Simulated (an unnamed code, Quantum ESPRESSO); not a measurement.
# Ta(110), 5 layers: vacuum level and surface dipole, part 3 of 5

Wanted: work functions and the surface dipole of Ta(110), 5 layers at several levels, with their cost.

Quantum ESPRESSO 7.5; plane-wave DFT, PBE, GBRV ultrasoft pseudopotentials; geometry and cross-check by the unnamed code with PAW datasets.

So far. Step 5 (Planar and running averages): Where the running mean is not flat inside, average.x's window, rounded to the grid, doesn't match the spacings there. Step 6 (Valence density): The density integrates to 65.000 electrons, as the 65 of the input ask.

### 7. Projected density of states

projwfc.x splits the states by atom and orbital; the spilling says how much the atomic basis misses.

pdos.in

```
&projwfc
  prefix = 'scf'
  outdir = './out'
  filpdos = 'pdos'
  Emin = -1.877
  Emax = 10.123
  DeltaE = 0.1
  ngauss = 0
  degauss = 0.01
/
```

Launch:

```
$ OMP_NUM_THREADS=1 mpirun -n 4 projwfc.x -in pdos.in > pdos.out
```

The program printed:

```text
[banner, memory and clock lines left out]
Program PROJWFC v.7.5 starts

          URL

     ./out/scf.save/

     IMPORTANT: XC functional enforced from input :
     Exchange-correlation= PBE
                           (   1   4   3   4   0   0   0)
     Any further DFT definition will be discarded
     Please, verify this is what you really want

     negative rho (up, down):  4.864E-01 0.000E+00

     Gaussian broadening (read from input): ngauss,degauss=   0    0.010000

     Calling projwave ....
     one sub-group per band group will be used

     linear algebra parallelized on   4 procs

  Problem Sizes
  natomwfc =           65
  nx       =           33
  nbnd     =           40
  nkstot   =           31
  npwx     =         1452
  nkb      =          125

     Atomic states used for projection
     (read from pseudopotential files):

     state #   1: atom   1 (Ta ), wfc  1 (l=0 m= 1)
     state #   2: atom   1 (Ta ), wfc  2 (l=1 m= 1)
     state #   3: atom   1 (Ta ), wfc  2 (l=1 m= 2)
     state #   4: atom   1 (Ta ), wfc  2 (l=1 m= 3)
     state #   5: atom   1 (Ta ), wfc  3 (l=2 m= 1)
     state #   6: atom   1 (Ta ), wfc  3 (l=2 m= 2)
     state #   7: atom   1 (Ta ), wfc  3 (l=2 m= 3)
     state #   8: atom   1 (Ta ), wfc  3 (l=2 m= 4)
     state #   9: atom   1 (Ta ), wfc  3 (l=2 m= 5)
     state #  10: atom   1 (Ta ), wfc  4 (l=0 m= 1)
     state #  11: atom   1 (Ta ), wfc  5 (l=1 m= 1)
     state #  12: atom   1 (Ta ), wfc  5 (l=1 m= 2)
     state #  13: atom   1 (Ta ), wfc  5 (l=1 m= 3)
     state #  14: atom   2 (Ta ), wfc  1 (l=0 m= 1)
     state #  15: atom   2 (Ta ), wfc  2 (l=1 m= 1)
     state #  16: atom   2 (Ta ), wfc  2 (l=1 m= 2)
     state #  17: atom   2 (Ta ), wfc  2 (l=1 m= 3)
     state #  18: atom   2 (Ta ), wfc  3 (l=2 m= 1)
     state #  19: atom   2 (Ta ), wfc  3 (l=2 m= 2)
     state #  20: atom   2 (Ta ), wfc  3 (l=2 m= 3)
     state #  21: atom   2 (Ta ), wfc  3 (l=2 m= 4)
     state #  22: atom   2 (Ta ), wfc  3 (l=2 m= 5)
     state #  23: atom   2 (Ta ), wfc  4 (l=0 m= 1)
     state #  24: atom   2 (Ta ), wfc  5 (l=1 m= 1)
     state #  25: atom   2 (Ta ), wfc  5 (l=1 m= 2)
     state #  26: atom   2 (Ta ), wfc  5 (l=1 m= 3)
     state #  27: atom   3 (Ta ), wfc  1 (l=0 m= 1)
     state #  28: atom   3 (Ta ), wfc  2 (l=1 m= 1)
     state #  29: atom   3 (Ta ), wfc  2 (l=1 m= 2)
     state #  30: atom   3 (Ta ), wfc  2 (l=1 m= 3)
     state #  31: atom   3 (Ta ), wfc  3 (l=2 m= 1)
     state #  32: atom   3 (Ta ), wfc  3 (l=2 m= 2)
     state #  33: atom   3 (Ta ), wfc  3 (l=2 m= 3)
     state #  34: atom   3 (Ta ), wfc  3 (l=2 m= 4)
     state #  35: atom   3 (Ta ), wfc  3 (l=2 m= 5)
     state #  36: atom   3 (Ta ), wfc  4 (l=0 m= 1)
     state #  37: atom   3 (Ta ), wfc  5 (l=1 m= 1)
     state #  38: atom   3 (Ta ), wfc  5 (l=1 m= 2)
     state #  39: atom   3 (Ta ), wfc  5 (l=1 m= 3)
     state #  40: atom   4 (Ta ), wfc  1 (l=0 m= 1)
     state #  41: atom   4 (Ta ), wfc  2 (l=1 m= 1)
     state #  42: atom   4 (Ta ), wfc  2 (l=1 m= 2)
     state #  43: atom   4 (Ta ), wfc  2 (l=1 m= 3)
     state #  44: atom   4 (Ta ), wfc  3 (l=2 m= 1)
     state #  45: atom   4 (Ta ), wfc  3 (l=2 m= 2)
     state #  46: atom   4 (Ta ), wfc  3 (l=2 m= 3)
     state #  47: atom   4 (Ta ), wfc  3 (l=2 m= 4)
     state #  48: atom   4 (Ta ), wfc  3 (l=2 m= 5)
     state #  49: atom   4 (Ta ), wfc  4 (l=0 m= 1)
     state #  50: atom   4 (Ta ), wfc  5 (l=1 m= 1)
     state #  51: atom   4 (Ta ), wfc  5 (l=1 m= 2)
     state #  52: atom   4 (Ta ), wfc  5 (l=1 m= 3)
     state #  53: atom   5 (Ta ), wfc  1 (l=0 m= 1)
     state #  54: atom   5 (Ta ), wfc  2 (l=1 m= 1)
     state #  55: atom   5 (Ta ), wfc  2 (l=1 m= 2)
     state #  56: atom   5 (Ta ), wfc  2 (l=1 m= 3)
     state #  57: atom   5 (Ta ), wfc  3 (l=2 m= 1)
     state #  58: atom   5 (Ta ), wfc  3 (l=2 m= 2)
     state #  59: atom   5 (Ta ), wfc  3 (l=2 m= 3)
     state #  60: atom   5 (Ta ), wfc  3 (l=2 m= 4)
     state #  61: atom   5 (Ta ), wfc  3 (l=2 m= 5)
     state #  62: atom   5 (Ta ), wfc  4 (l=0 m= 1)
     state #  63: atom   5 (Ta ), wfc  5 (l=1 m= 1)
     state #  64: atom   5 (Ta ), wfc  5 (l=1 m= 2)
     state #  65: atom   5 (Ta ), wfc  5 (l=1 m= 3)

[... projections of each state ...]
Lowdin Charges:

     Atom #   1: total charge =  12.9855, s =  2.3813,
     Atom #   1: total charge =  12.9855, p =  6.7923, pz=  2.2186, px=  2.2660, py=  2.3077,
     Atom #   1: total charge =  12.9855, d =  3.8119, dz2=  0.7285, dxz=  0.6950, dyz=  0.7840, dx2-y2=  0.7447, dxy=  0.8597,
     Atom #   2: total charge =  12.9965, s =  2.2801,
     Atom #   2: total charge =  12.9965, p =  6.9046, pz=  2.3016, px=  2.2992, py=  2.3038,
     Atom #   2: total charge =  12.9965, d =  3.8119, dz2=  0.7604, dxz=  0.6711, dyz=  0.8716, dx2-y2=  0.7027, dxy=  0.8060,
     Atom #   3: total charge =  12.9869, s =  2.2812,
     Atom #   3: total charge =  12.9869, p =  6.9220, pz=  2.2956, px=  2.3163, py=  2.3101,
     Atom #   3: total charge =  12.9869, d =  3.7836, dz2=  0.7859, dxz=  0.6752, dyz=  0.7813, dx2-y2=  0.7245, dxy=  0.8168,
     Atom #   4: total charge =  12.9965, s =  2.2801,
     Atom #   4: total charge =  12.9965, p =  6.9046, pz=  2.3016, px=  2.2992, py=  2.3038,
     Atom #   4: total charge =  12.9965, d =  3.8119, dz2=  0.7604, dxz=  0.6711, dyz=  0.8716, dx2-y2=  0.7027, dxy=  0.8060,
     Atom #   5: total charge =  12.9855, s =  2.3813,
     Atom #   5: total charge =  12.9855, p =  6.7923, pz=  2.2186, px=  2.2660, py=  2.3077,
     Atom #   5: total charge =  12.9855, d =  3.8119, dz2=  0.7285, dxz=  0.6950, dyz=  0.7840, dx2-y2=  0.7447, dxy=  0.8597,
     Spilling Parameter:   0.0008
```

Numbers from this step:

* spilling of the projection: 8.00e-4

Projected DOS an atom over height of the atomic layer and energy from the Fermi level. Columns are the atomic layers from the bottom up.

Ten even steps from '0' (0.00 states/eV) to '9' (2.16 states/eV), each cell a mean:
```
41114
42224
52225
65656
96769
65656
78887
44444
11111
34343
45354
34343
23332
12221
01110
01110
00000
00000
00000
00000
00000
00000
```
Columns: height of the atomic layer (Å) from 8.07 to 17.3; rows upwards: energy from the Fermi level (eV) from -8.00 to 1.50.

The atomic orbitals miss 0.1 % of the occupied states; for empty states the projections can miss much more.

### 8. Ground state: open boundaries by the effective screening medium

Open boundaries by another road: assume_isolated = 'esm' with bc1, the slab centred on z = 0.

esm.in

```
&control
  prefix = 'esm'
  outdir = './out'
  pseudo_dir = './pseudo'
  calculation = 'scf'
  tprnfor = .true.
/
&system
  ibrav = 0
  nat = 5
  ntyp = 1
  ecutwfc = 40
  ecutrho = 200
  occupations = 'smearing'
  smearing = 'mv'
  degauss = 0.02
  assume_isolated = 'esm'
  esm_bc = 'bc1'
/
&electrons
  conv_thr = 1e-07
  mixing_beta = 0.4
  electron_maxstep = 120
  mixing_mode = 'local-TF'
/
ATOMIC_SPECIES
  Ta  180.9479  ta_pbe_v1.uspp.F.UPF
CELL_PARAMETERS angstrom
  2.34052344570000 -1.65500000000000 0.00000000000000
  2.34052344570000 1.65500000000000 0.00000000000000
  0.00000000000000 0.00000000000000 25.36209378290000
ATOMIC_POSITIONS crystal
  Ta  -0.000000000000 -0.000000000000 -0.181747513255
  Ta  0.500000000000 0.500000000000 -0.093018136290
  Ta  0.000000000000 0.000000000000 -0.000000023093
  Ta  0.500000000000 0.500000000000 0.093018081147
  Ta  0.000000000000 0.000000000000 0.181747513255
K_POINTS automatic
  10 10 1 0 0 0
```

Launch:

```
$ OMP_NUM_THREADS=1 mpirun -n 4 pw.x -nk 4 -in esm.in > esm.out
```

The program printed:

```text
[banner, memory and clock lines left out]
Program PWSCF v.7.5 starts
[citation notice left out]

[...]
Message from routine setup:
[...]
bravais-lattice index     =            0
     lattice parameter (alat)  =       5.4170  a.u.
     unit-cell volume          =    1325.9364 (a.u.)^3
     number of atoms/cell      =            5
     number of atomic types    =            1
     number of electrons       =        65.00
     number of Kohn-Sham states=           40
     kinetic-energy cutoff     =      40.0000  Ry
     charge density cutoff     =     200.0000  Ry
     scf convergence threshold =      1.0E-07
     mixing beta               =       0.4000
     number of iterations used =            8  local-TF  mixing
     Exchange-correlation= SLA  PW   PBE  PBE
                           (   1   4   3   4   0   0   0)

     Effective Screening Medium Method
     Boundary Conditions: Vacuum-Slab-Vacuum
     total charge in unit cell        =   0.0000
     grid points for fit at edges     =        4

[...]
PseudoPot. # 1 for Ta read from file:
     ./pseudo/ta_pbe_v1.uspp.F.UPF
     Pseudo is Ultrasoft + core correction, Zval = 13.0
     Generated by new atomic code, or converted to UPF format
     Using radial grid of  921 points,  7 beta functions with:
                l(1) =   0
                l(2) =   0
                l(3) =   1
                l(4) =   1
                l(5) =   2
                l(6) =   2
                l(7) =   3
     Q(r) pseudized with  6 coefficients,  rinner =    1.300   1.300   1.300
                                                       1.300   1.300   1.300
                                                       1.300

     atomic species   valence    mass     pseudopotential
     Ta               13.00   180.94790     Ta( 1.00)

      8 Sym. Ops., with inversion, found

[...]
number of k points=    31  Marzari-Vanderbilt smearing, width (Ry)=  0.0200
[...]
Dense  grid:    63339 G-vectors     FFT dimensions: (  25,  25, 216)

     Smooth grid:    45245 G-vectors     FFT dimensions: (  24,  24, 200)

     Initial potential from superposition of free atoms

     starting charge      64.9944, renormalised to      65.0000

     negative rho (up, down):  4.673E-01 0.000E+00
     Starting wfcs are   65 randomized atomic wfcs

     Self-consistent Calculation

     iteration #  1     ecut=    40.00 Ry     beta= 0.40
     Davidson diagonalization with overlap
     ethr =  1.00E-02,  avg # of iterations =  1.2

     negative rho (up, down):  4.724E-01 0.000E+00

     total energy              =    -709.15584150 Ry
     estimated scf accuracy    <       4.66406233 Ry

     iteration #  2     ecut=    40.00 Ry     beta= 0.40
[...]
negative rho (up, down):  4.794E-01 0.000E+00

[...]
total energy              =    -709.12483791 Ry
     estimated scf accuracy    <       1.36047579 Ry

     iteration #  3     ecut=    40.00 Ry     beta= 0.40
[...]
negative rho (up, down):  4.796E-01 0.000E+00

[...]
total energy              =    -709.15340768 Ry
     estimated scf accuracy    <       0.13315647 Ry

     iteration #  4     ecut=    40.00 Ry     beta= 0.40
[...]
negative rho (up, down):  4.820E-01 0.000E+00

[...]
total energy              =    -709.21089845 Ry
     estimated scf accuracy    <       0.58727249 Ry

     iteration #  5     ecut=    40.00 Ry     beta= 0.40
[...]
negative rho (up, down):  4.825E-01 0.000E+00

[...]
total energy              =    -709.21976368 Ry
     estimated scf accuracy    <       0.11434775 Ry

     iteration #  6     ecut=    40.00 Ry     beta= 0.40
[...]
negative rho (up, down):  4.838E-01 0.000E+00

[...]
total energy              =    -709.22257577 Ry
     estimated scf accuracy    <       0.07917366 Ry

[...]
iteration # 23     ecut=    40.00 Ry     beta= 0.40
[...]
negative rho (up, down):  4.865E-01 0.000E+00

[...]
total energy              =    -709.22584587 Ry
     estimated scf accuracy    <       0.00000739 Ry

     iteration # 24     ecut=    40.00 Ry     beta= 0.40
[...]
negative rho (up, down):  4.865E-01 0.000E+00

[...]
total energy              =    -709.22585381 Ry
     estimated scf accuracy    <       0.00000087 Ry

     iteration # 25     ecut=    40.00 Ry     beta= 0.40
[...]
negative rho (up, down):  4.864E-01 0.000E+00

[...]
total energy              =    -709.22584397 Ry
     estimated scf accuracy    <       0.00000121 Ry

     iteration # 26     ecut=    40.00 Ry     beta= 0.40
[...]
negative rho (up, down):  4.864E-01 0.000E+00

[...]
End of self-consistent calculation

          k = 0.0000 0.0000 0.0000 (  5747 PWs)   bands (ev):

   -72.2891 -72.2889 -71.9676 -71.9236 -71.8928 -39.1527 -39.0873 -38.7017
   -38.4431 -38.4384 -38.2975 -38.2129 -38.2127 -38.1785 -38.0383 -38.0300
   -37.9420 -37.9389 -37.9385 -37.8971 -12.3920 -11.5963 -10.3836  -9.5124
    -9.1971  -6.2929  -6.0693  -5.4118  -5.2175  -5.1428  -4.7326  -4.4121
    -4.3440  -4.2486  -3.9446  -3.8528  -3.4069  -3.1165  -1.5384  -1.4770

          k = 0.0612 0.0866 0.0000 (  5713 PWs)   bands (ev):

   -72.2834 -72.2833 -71.9607 -71.9186 -71.8894 -39.1267 -39.0731 -38.7195
   -38.5119 -38.4696 -38.3171 -38.2543 -38.2535 -38.1838 -38.1058 -38.0092
   -38.0091 -37.9709 -37.9621 -37.9260 -12.0709 -11.2907 -10.0860  -9.1918
    -8.8719  -6.2387  -6.0404  -5.4090  -5.3653  -5.2524  -4.7741  -4.5764
    -4.5545  -4.3117  -3.9537  -3.8748  -3.7117  -2.8581  -1.7700  -1.7089

[...]
the Fermi energy is    -4.7735 ev

!    total energy              =    -709.22588156 Ry
     estimated scf accuracy    <       0.00000009 Ry
     smearing contrib. (-TS)   =       0.00254493 Ry
     internal energy E=F+TS    =    -709.22842648 Ry

     The total energy is F=E-TS. E is the sum of the following terms:
     one-electron contribution =   13752.54450489 Ry
     hartree contribution      =   -6899.91000092 Ry
     xc contribution           =    -211.07601652 Ry
     ewald contribution        =   -7350.78691393 Ry

     convergence has been achieved in  26 iterations

     negative rho (up, down):  4.864E-01 0.000E+00

     Forces acting on atoms (cartesian axes, Ry/au):

     atom    1 type  1   force =     0.00000000    0.00000000    0.00150458
     atom    2 type  1   force =     0.00000000    0.00000000   -0.00062262
     atom    3 type  1   force =     0.00000000    0.00000000    0.00000000
     atom    4 type  1   force =     0.00000000    0.00000000    0.00062262
     atom    5 type  1   force =     0.00000000    0.00000000   -0.00150458

     Total force =     0.002303     Total SCF correction =     0.001518
     SCF correction compared to forces is large: reduce conv_thr to get better values

[...]
```

This step gave:

```
Fermi energy                                                   : -4.774 eV
vacuum line at the lower end of the cell, over the Fermi level : 4.773 eV
vacuum line at the upper end of the cell, over the Fermi level : 4.774 eV
```

The potential energy, planar mean oscillates, so the rows of the table below give means over windows of 2.35 Å about each position, cut where the curve ends. Its maxima inside the range that stand out by 2 % of the span (Å: eV): -3.5: -2.10, -1.2: -1.14, 1.2: -1.14, 3.5: -2.10. Its minima: -4.8: -7.93, -2.4: -7.71, 0.0: -7.58, 2.4: -7.71, 4.8: -7.93.

Electrostatic potential energy of an electron; zero at the Fermi level. Potential energy, planar mean against z; means over each step:

```csv
z (Å),"potential energy, planar mean (eV)"
-11.50,4.77
-9.15,4.77
-6.80,3.58
-4.46,-5.66
-2.11,-5.34
0.24,-5.25
2.59,-5.54
4.94,-4.90
7.29,4.38
9.64,4.77
11.99,4.77
```

The vacuum levels are read from the outermost 0.7 Å of the cell on either side.

The run needed 26 iterations to bring the estimated error under 1e-07 Ry; the largest force on any atom, held or free, is 0.04 eV/Å.

The upper level is 4.774 eV against 4.775 eV from the periodic run.

(Part 3 of 5 ends here.)

[Logs are printed without paths, hosts, clocks, repeated set-up lines and the standing remarks that a program may print on its own settings, such as how far it seeks lower states.]

[Hosts, paths, dates, database ids (printed as entryN), source tags and the programs' standing remarks are cut or masked in the printed files.]

[Maps of the electrostatic potential energy from the unnamed code leave out the sawtooth potential of an applied field or a dipole correction, so their vacuum need not be flat; planar profiles and work functions include it.]
